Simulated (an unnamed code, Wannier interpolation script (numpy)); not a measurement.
**Spin Hall response of 1T OsBr2 monolayer**

Aim: the intrinsic spin Hall conductivity of 1T OsBr2 monolayer and its change with filling.

Method: PBE, plane waves, spinors with spin–orbit coupling; Wannier interpolation on the unnamed code's states.

## (1) The structure

The cell holds 3 atoms: 1 Os and 2 Br. Cell: a = 3.622 Å, b = 3.622 Å, c = 16.050 Å, α = 90.0°, β = 90.0°, γ = 120.0°. own sheet built from covalent radii, 13 A of vacuum; start for a relaxation. Vacuum lies along c.

 

## (2) Coarse relaxation

The built sheet is only a guess, so atoms and in-plane cell are relaxed first, cheaply: no spin–orbit coupling and a coarse mesh. The height of the cell is held.

Contents of input.yaml:

```yaml
crystal:
  lattice:
    - [3.62208, 0.0, 0.0]
    - [-1.81104, 3.136813, 0.0]
    - [0.0, 0.0, 16.05]
  atoms:
    - { symbol: Os, position: [0.0, 0.0, 0.5], spin: 2.0 }
    - { symbol: Br, position: [0.33333333, 0.66666667, 0.59490979] }
    - { symbol: Br, position: [0.66666667, 0.33333333, 0.40509021] }
magnetization:
  spin_polarized: true
kpoints:
  mp_grid: { grid: [6, 6, 1] }
scf:
  occupations: { method: fermi_dirac, width: 0.05 }
  max_iter: 100
  lower_state_search: "off"
hamiltonian:
  xc: pbe
  pseudopotentials: { kind: paw, paw: { folder: soft_1 } }
relax:
  adjacent_minimum: "off"
  f_tol: 0.05
  max_steps: 40
  cell: { fix: [c, alpha, beta] }
```

The run is started by

```bash
$ dft run input.yaml --threads 4 --pin off --max-ram 10240MiB --backend cpu --events-out ev --progress --plain --runs-dir out
```

Numbers of over 12 decimals in the logs are rounded to 6 here.

The log of the run:

```text
Engine: dft, aarch64-unknown-linux-gnu
Pseudopotentials: kind: paw
Pseudopotential: Os, paw, valence charge 16, recommended cutoff 420 eV (normal), soft_1/Os.paw
Pseudopotential: Br, paw, valence charge 7, recommended cutoff 420 eV (normal), soft_1/Br.paw
Functional definition: PBE
  parameter kappa = 0.804
  parameter beta = 0.066725
[...]
F+E_penalty+E_count = -16951.21321942 eV   max|allowed force component| = 2.269e-3 eV/Å   (the final SCF, on the basis selected at the relaxed cell)
  cell:  # Å, volume = 203.8693 Å³
    - [3.829774, 0, 0]
    - [-1.914887, 3.316681, 0]
    - [0, 0, 16.05]
  atoms:
    - { symbol: Os, position: [0, 0, 0.5] }
    - { symbol: Br, position: [0.333333, 0.666667, 0.578491] }
    - { symbol: Br, position: [0.666667, 0.333333, 0.421509] }
[key lines of the parts left out:]
SCF converged after 7 iterations
Magnetization: 0.0000 μB (15.0000 up, 15.0000 down)
Free energy (F): -16951.213219 eV
Fermi energy:    1.055233 eV
P = ⅓ Tr σ = 0.0005 GPa (0.005 kbar)
```

The job ended after 7 s (4 threads of Arm Neoverse V1, shared host; peak memory 0.46 GiB).

Step by step:

| step | energy less that of the first step (eV) | largest force component (eV/Å) | pressure (GPa) | volume (Å³) |
| --- | --- | --- | --- | --- |
| 1 | 0.0000 | 1.2780 | -0.61 | 182.36 |
| 2 | -0.3304 | 0.0457 | 1.61 | 189.40 |
| 3 | -0.4275 | 0.1779 | 0.20 | 204.68 |
| 4 | -0.4305 | 0.0500 | -0.09 | 203.99 |
| 5 | -0.4308 | 0.0010 | 0.00 | 203.87 |
| 6* | -0.4326 | 0.0023 | 0.00 | 203.87 |

Relaxation steps marked * repeat the geometry before them on a plane-wave basis chosen anew for their cell, so energy and pressure can jump there.

The run keeps the 12 symmetry operations that it works with, so distortions that break them were not tested.

| cell as run | before | after | change |
| --- | --- | --- | --- |
| a (Å) | 3.622 | 3.830 | +5.7 % |
| b (Å) | 3.622 | 3.830 | +5.7 % |

The atoms that moved most (Å, along periodic axes as changes of fractional coordinates times the final cell, across vacuum about the mean position):

| atom | dx | dy | dz | length |
| --- | --- | --- | --- | --- |
| Br2 | 0.000 | 0.000 | -0.264 | 0.264 |
| Br3 | 0.000 | 0.000 | 0.264 | 0.264 |

The relaxed structure:

```xyz
3
Lattice="3.8298 0.0000 0.0000 -1.9149 3.3167 0.0000 0.0000 0.0000 16.0500" Properties=species:S:1:pos:R:3
Os    0.0000    0.0000    8.0250
Br    0.0000    2.2111    9.2848
Br    1.9149    1.1056    6.7652
```

## (3) Relaxation

A finer mesh and a tighter force limit carry the relaxation on; a new start also renews the basis for the changed cell.

input.yaml, the sections that differ from step 2:

```yaml
crystal:
  lattice:
    - [3.8297738419, 0.0, 0.0]
    - [-1.9148869209, 3.3166814378, 0.0]
    - [0.0, 0.0, 16.05]
  atoms:
    - { symbol: Os, position: [0.0, 0.0, 0.5], spin: 2.0 }
    - { symbol: Br, position: [0.3333333333, 0.6666666667, 0.5784910237] }
    - { symbol: Br, position: [0.6666666667, 0.3333333333, 0.4215089763] }
kpoints:
  mp_grid: { grid: [7, 7, 1] }
relax:
  adjacent_minimum: "off"
  f_tol: 0.01
  max_steps: 60
  cell: { fix: [c, alpha, beta] }
# magnetization, scf, hamiltonian: as in step 2
```

The log of the run:

```text
[...]
Crystal: 3 atoms, lattice volume = 203.869 Å³
Basis set: ecut = 420 eV, 3977 PW (Γ), exchange–correlation on 54×54×216 points (8 copies of the dense FFT grid, shifted against one another)
Bands: 20, of which v1, the nominal top of the filled ones, is band 15 counted from 1 (14 counted from 0)
Symmetry: 12 space group operations
[...]
--- Relaxed structure (1 steps of the walk, 1 accepted, 1 SCFs on fresh bases) ---
[...]
cell:  # Å, volume = 203.8693 Å³
    - [3.829774, -2.8867633886408412e-11, 0.0]
    - [-1.914887, 3.316681, 0.0]
    - [0.0, 0.0, 16.05]
  atoms:
    - { symbol: Os, position: [0.0, 0.0, 0.500000] }
    - { symbol: Br, position: [0.333333, 0.666667, 0.578491] }
    - { symbol: Br, position: [0.666667, 0.333333, 0.421509] }
[key lines of the parts left out:]
SCF converged after 4 iterations
Magnetization: -0.0000 μB (15.0000 up, 15.0000 down)
Free energy (F): -16951.213301 eV
Fermi energy:    1.032869 eV
P = ⅓ Tr σ = 0.0000 GPa (0.000 kbar)
```

The job ended after 2.9 s (4 threads; peak memory 0.46 GiB; 10 s of CPU time).

Little changed from the start: no atom moved by 0.005 Å and no cell edge by 0.1 %.

The relaxations use PAW potentials, the runs below norm-conserving ones.

## (4) Self-consistent run

Anomalous and spin Hall currents need spin–orbit coupling here, so the states are spinors from the start. The run fixes the density and the energy scale for the windows of the Wannier step. With the coupling on, the direction of the moments lowers the symmetry and decides which components may be finite. A path through the zone is solved too, as a test for the model.

Starting order: parallel moments, majority spin along (0.00, 0.00, 1.00).

Contents of input.yaml:

```yaml
crystal:
  lattice:
    - [3.8297738419, 0.0, 0.0]
    - [-1.9148869209, 3.3166814378, 0.0]
    - [0.0, 0.0, 16.05]
  atoms:
    - { symbol: Os, position: [0.0, 0.0, 0.5], spin: 2.0, spin_axis: [0.0, 0.0, 1.0] }
    - { symbol: Br, position: [0.3333333333, 0.6666666667, 0.5784910237] }
    - { symbol: Br, position: [0.6666666667, 0.3333333333, 0.4215089763] }
kpoints:
  mp_grid: { grid: [6, 6, 1] }
  band_path:
    path:
      - [0.0, 0.0, 0.0]
      - [0.5, 0.0, 0.0]
      - [0.3333333333, 0.3333333333, 0.0]
      - [0.0, 0.0, 0.0]
    npoints: 15
scf:
  occupations: { method: fermi_dirac, width: 0.05 }
  n_extra_bands: 8
  max_iter: 120
  lower_state_search: "off"
hamiltonian:
  xc: pbe
  pseudopotentials: { kind: nc_fr }
magnetization:
  noncollinear: true
  spin_orbit: true
basis:
  ecutwfc: 810.0
output:
  write_bands: true
  eigenvalues: true
checkpoint:
  write: ck
```

The log of the run:

```text
Warning: basis.ecutwfc = 810 eV is below the records' recommended 1006.821291 eV, and the density's cutoff is lower with it unless basis.ecutrho_ratio is high enough to keep the records' density cutoff: compare with a run at a higher cutoff
[...]
Crystal: 3 atoms, lattice volume = 203.869 Å³
Basis set: ecut = 810 eV, 10629 PW (Γ)
Bands: 38, of which v1, the nominal top of the filled ones, is band 30 counted from 1 (29 counted from 0)
Symmetry: 6 space group operations + 6 with time reversal
[...]
k-points: 7 of 36 (time reversal used)
Projection manifold: j_resolved (fully-relativistic pseudo-atomic orbitals)
[...]
Starting moments: Σ|m| = 2 μB on 1 of 3 sites
[...]
SCF iter   1: F=—  HF=-3613.977781 eV  |F-HF|=—  |Δ(HF+E_count)|=         —  Δρ=5.67e-2  dr2=3.13e0  dr2_m=1.50e0  ethr=3.10e-3  |M|=5.25e-2 ∫|m|=4.11e-1 μB  |m|>n=1.4e-1 m-floor=1.4e-1 τ_xc=0.0e0 mc-row=1.4e-1  β_m=0.30  ⟨swp⟩=15.6  Hψ=1961  notcnv=0
[...]
spin=Noncollinear: Resta preconditioning applied to the charge; magnetization (m_x, m_y, m_z) channels mix plain (no charge-response kernel on spin).
SCF iter   2: F=—  HF=-3613.623711 eV  |F-HF|=—  |Δ(HF+E_count)|=   3.54e-1  Δρ=4.10e-2  dr2=4.31e-1  dr2_m=7.86e-1  ethr=3.10e-3  |M|=5.97e-2 ∫|m|=3.17e-1 μB  |m|>n=1.3e-1 m-floor=1.3e-1 τ_xc=4.2e-3 mc-row=1.3e-1 uncertified=12  β_m=0.30  ⟨swp⟩=3.6  Hψ=528  notcnv=0  defer=8
[...]
SCF iter  15: F=-3613.790773 eV  HF=-3613.790773 eV  |F-HF|=1.27e-11  |Δ(HF+E_count)|=  2.51e-10  Δρ=1.02e-7  dr2=9.83e-12  dr2_m=8.61e-12  ethr=1.00e-12  |M|=3.08e-8 ∫|m|=3.43e-6 μB  |m|>n=0.0e0 m-floor=0.0e0 τ_xc=1.1e-10 mc-row=0.0e0  ⟨swp⟩=1.1  Hψ=776  notcnv=0
[...]
SCF 1 converged in 15 iterations: F = -3613.790773 eV  dr2 = 9.83e-12
NSCF: frozen V_eff on 46 k-points
SCF converged after 15 iterations
Magnetization: |M| = 0.0000 μB,  M = (-0.0000, +0.0000, +0.0000) μB
Absolute magnetization: 0.0000 μB (∫|m|)
  site 0: m = (+0.0000, -0.0000, +0.0000) μB, |m| = 0.0000 μB  (R = 1.05 Å)
  site 1: m = (-0.0000, +0.0000, +0.0000) μB, |m| = 0.0000 μB  (R = 1.05 Å)
  site 2: m = (+0.0000, -0.0000, +0.0000) μB, |m| = 0.0000 μB  (R = 1.05 Å)
Free energy (F): -3613.790773 eV
[...]
Internal energy: -3613.790772 eV  (E = F + TS)
E sigma→0 (E₀):  -3613.790772 eV
Entropy (-TS):   -0.000001 eV (-0.000 meV/atom)
Fermi energy:    1.130582 eV
[...]
--- Band table (eV; the first three rows and the last of 7) ---
  k-point 0: bands = [... 26 lower, -0.9465, -0.9465, 0.1027, 0.1027, 2.6064, 2.6064, 2.7395, 2.7395, ... 4 higher]
  k-point 1: bands = [... 26 lower, -0.5244, -0.5244, 0.4526, 0.4526, 1.7990, 1.7990, 2.4245, 2.4245, ... 4 higher]
  k-point 2: bands = [... 26 lower, -0.2559, -0.2559, 0.3588, 0.3588, 1.9368, 1.9368, 2.4143, 2.4143, ... 4 higher]
  k-point 6: bands = [... 26 lower, -0.1285, -0.1285, 0.3933, 0.3933, 2.0612, 2.0612, 2.1457, 2.1457, ... 4 higher]
```

Wall time 60 s (4 threads); peak memory 1.7 GiB.

Numbers from this step:

- Fermi energy: 1.131 eV
- gap, the smaller of mesh and path: 1.147 eV
- magnetization: 0 μB

The spin moment about the atom, smooth weight 0.5 Å wide vanishes on all atoms.

The moments are lost.

The cutoff lies under the one recommended for these potentials, to save time; total energies need not be converged at it.

## (5) Topological invariants

The run restarts from the converged density, follows the filled states over planes of the zone, and reads parities where the symmetry of the state allows it.

input.yaml, the sections that differ from step 4:

```yaml
kpoints:
  mp_grid: { grid: [6, 6, 1] }
checkpoint:
  read: ck
output:
  topological_invariants: true
# crystal, scf, hamiltonian, magnetization, basis: as in step 4
```

The log of the run:

```text
[...]
Crystal: 3 atoms, lattice volume = 203.869 Å³
Basis set: ecut = 810 eV, 10629 PW (Γ)
Bands: 38, of which v1, the nominal top of the filled ones, is band 30 counted from 1 (29 counted from 0)
Symmetry: 6 space group operations + 6 with time reversal
[...]
k-points: 7 of 36 (time reversal used)
[...]
the run has no time-reversal symmetry; each plane has a Chern number C
  bands 30 and 31 are separated throughout the plane, as estimated from the states at the SCF's k-points
  smallest direct gap kept (no minimum is searched for): 1.1510 eV, known to 1.4e-3 eV, at k = (0.2205, 0.7795, 0.0000) in reciprocal vectors
  plane       C
  k3 = 0      0
[key lines of the parts left out:]
Converged-ψ floor refinement (derivative, response, wavefunction or occupation consumer): ⟨swp⟩=9.1  Hψ=1184  notcnv=0
SCF converged after 3 iterations
Magnetization: |M| = 0.0000 μB,  M = (-0.0000, -0.0000, +0.0000) μB
Free energy (F): -3613.790773 eV
Fermi energy:    1.130620 eV
```

Run time: 33 s. Hardware: 4 threads; peak memory 1.6 GiB; 2.1 min of CPU time.

Planes of the zone:

| normal | place | result |
| --- | --- | --- |
| b3 | centre | Chern number 0 |

All planes carry Chern number 0, so the filled bands give no quantised Hall current.

## (6) Overlaps and projections

Hall sums need up to millions of k-points, far too many to solve directly. Wannier functions carry the Hamiltonian from a coarse mesh to any point. States in the frozen window are kept exactly on the mesh, and the wide outer window gives the s and p orbitals states to project on.

Trial orbitals: Os 6s, Os 5d, Br 4s and Br 4p (28 spinor functions). The windows are counted from 1.09 eV, midway between the highest filled and the lowest empty state of the run before: outer to 10.0 eV above it, frozen to 1.8 eV.

Changes to input.yaml since step 5:

```diff
@@ -26,3 +26,21 @@
   read: ck
+  post_process_only: true
 output:
-  topological_invariants: true
+  wannier:
+    kmesh: [4, 4, 1]
+    projections:
+      - { species: Os, l: s, shell: 6 }
+      - { species: Os, l: d, shell: 5 }
+      - { species: Br, l: s, shell: 4 }
+      - { species: Br, l: p, shell: 4 }
+    seedname: w
+    disentanglement:
+      window: [-17.16, 11.09]
+      frozen_window: [-17.16, 2.86]
+      conv_tol: 1.0e-07
+      mix: 0.5
+    minimise: true
+    stability_check: false
+    conv_tol: 1.0e-05
+    max_iter: 1500
+    write_tb: true
```

The log of the run:

```text
[...]
Crystal: 3 atoms, lattice volume = 203.869 Å³
Basis set: ecut = 810 eV, 10629 PW (Γ)
Bands: 38, of which v1, the nominal top of the filled ones, is band 30 counted from 1 (29 counted from 0)
Symmetry: 6 space group operations + 6 with time reversal
[...]
k-points: 7 of 36 (time reversal used)
Projection manifold: j_resolved (fully-relativistic pseudo-atomic orbitals)
[...]
SCF 1: post-processed at a frozen density
[...]
WARN: eigensolver did not converge (k=0): 4 band(s) unlocked after 20 sweeps at ethr=1.26e-12 eV (storage-precision floor; scheduled 1.00e-12 eV) (lowest unlocked band 34, counted from 0; max residual 9.56e-3 eV among the unlocked bands, 9.56e-3 eV over every band; other slots of this pass that fall short are told together in one closing line; warning suppressed until the next SCF loop or pass starts)
WARN: eigensolver did not converge in 6 slots of this pass, the one above among them; of largest residual over every band (k=0): 4 band(s) unlocked (lowest unlocked band 34, counted from 0; max residual 9.56e-3 eV among the unlocked bands, 9.56e-3 eV over every band); of lowest unlocked band (k=0): band 34
the Wannier pass solved 6 of the 16 points of its mesh, and has the states at the others by symmetry: states obtained by the crystal's operations at points that were solved too leave a residual of 3.58e-13 eV (read by the count's bands and the next), within 1.67e-5 eV
[...]
post-processed at a frozen density (a non-self-consistent diagonalisation pass)
Frozen density: held to its close (this run's Kohn–Sham map moves it by 0.999 times the closing residual that it is held to, a close tighter than 2.5e-8 e/Å³ being held as that figure; up to 4 times is held)
Magnetization: |M| = 0.0000 μB,  M = (+0.0000, -0.0000, +0.0000) μB
Absolute magnetization: 0.0000 μB (∫|m|)
  site 0: m = (+0.0000, -0.0000, +0.0000) μB, |m| = 0.0000 μB  (R = 1.05 Å)
  site 1: m = (+0.0000, +0.0000, +0.0000) μB, |m| = 0.0000 μB  (R = 1.05 Å)
  site 2: m = (-0.0000, -0.0000, +0.0000) μB, |m| = 0.0000 μB  (R = 1.05 Å)
Free energy (F): -3613.790773 eV
[...]
Internal energy: -3613.790772 eV  (E = F + TS)
E sigma→0 (E₀):  -3613.790772 eV
Entropy (-TS):   -0.000001 eV (-0.000 meV/atom)
Fermi energy:    1.130582 eV
[...]
--- Band table (eV; the first three rows and the last of 7) ---
  k-point 0: bands = [... 26 lower, -0.9465, -0.9465, 0.1027, 0.1027, 2.6064, 2.6064, 2.7395, 2.7395, ... 4 higher]
  k-point 1: bands = [... 26 lower, -0.5244, -0.5244, 0.4526, 0.4526, 1.7990, 1.7990, 2.4245, 2.4245, ... 4 higher]
  k-point 2: bands = [... 26 lower, -0.2559, -0.2559, 0.3588, 0.3588, 1.9368, 1.9368, 2.4143, 2.4143, ... 4 higher]
  k-point 6: bands = [... 26 lower, -0.1285, -0.1285, 0.3933, 0.3933, 2.0612, 2.0612, 2.1457, 2.1457, ... 4 higher]
Wannier search: line search 1 of at most 1500: gauge-dependent spread (as the search counts it) 8.8454279 Å², largest recent change 9.9e-1 Å² against conv_tol 1.0e-5 Å², 0 stops escaped
[...]
WARN: <dir> 904 periodic images of 808 elements of H(R) lie 4.88e-4 to 1.95e-3 Å beyond their element's nearest image, near the 9.77e-4 Å window within which an element is shared among its images; whether they share it moves the interpolated H(k) by 1.3e-1 eV (Frobenius norm, root mean square over the Brillouin zone); at the model's own mesh points H(k) does not change
```

It took 84 s on 4 threads; peak memory 1.9 GiB.

Numbers from this step:

| Item | Value |
| --- | --- |
| gauge-invariant spread | 33.35 Å² |
| total spread | 38.53 Å² |
| line searches of the spread | 570 |
| subspace iterations | 38 |

The run warns that some states missed the solver's threshold; the test on the path below shows whether that reached the model.

(Continued in part 2 of 2.)

[Logs and program files are shortened in this print: banners, set-up blocks, solver, clock and traceback lines can be left out without a mark of their own.]

[Logs are printed without paths, hosts, clocks, repeated set-up lines and the standing remarks that a program may print on its own settings, such as how far it seeks lower states.]

[Hosts, paths, dates, database ids (printed as entryN), source tags and the programs' standing remarks are cut or masked in the printed files.]

[Where a cell is said to come from a database of computed structures, the database is the Materials Project.]

[Lattice constants of own cells that a recipe calls measured were typed without a cited source.]
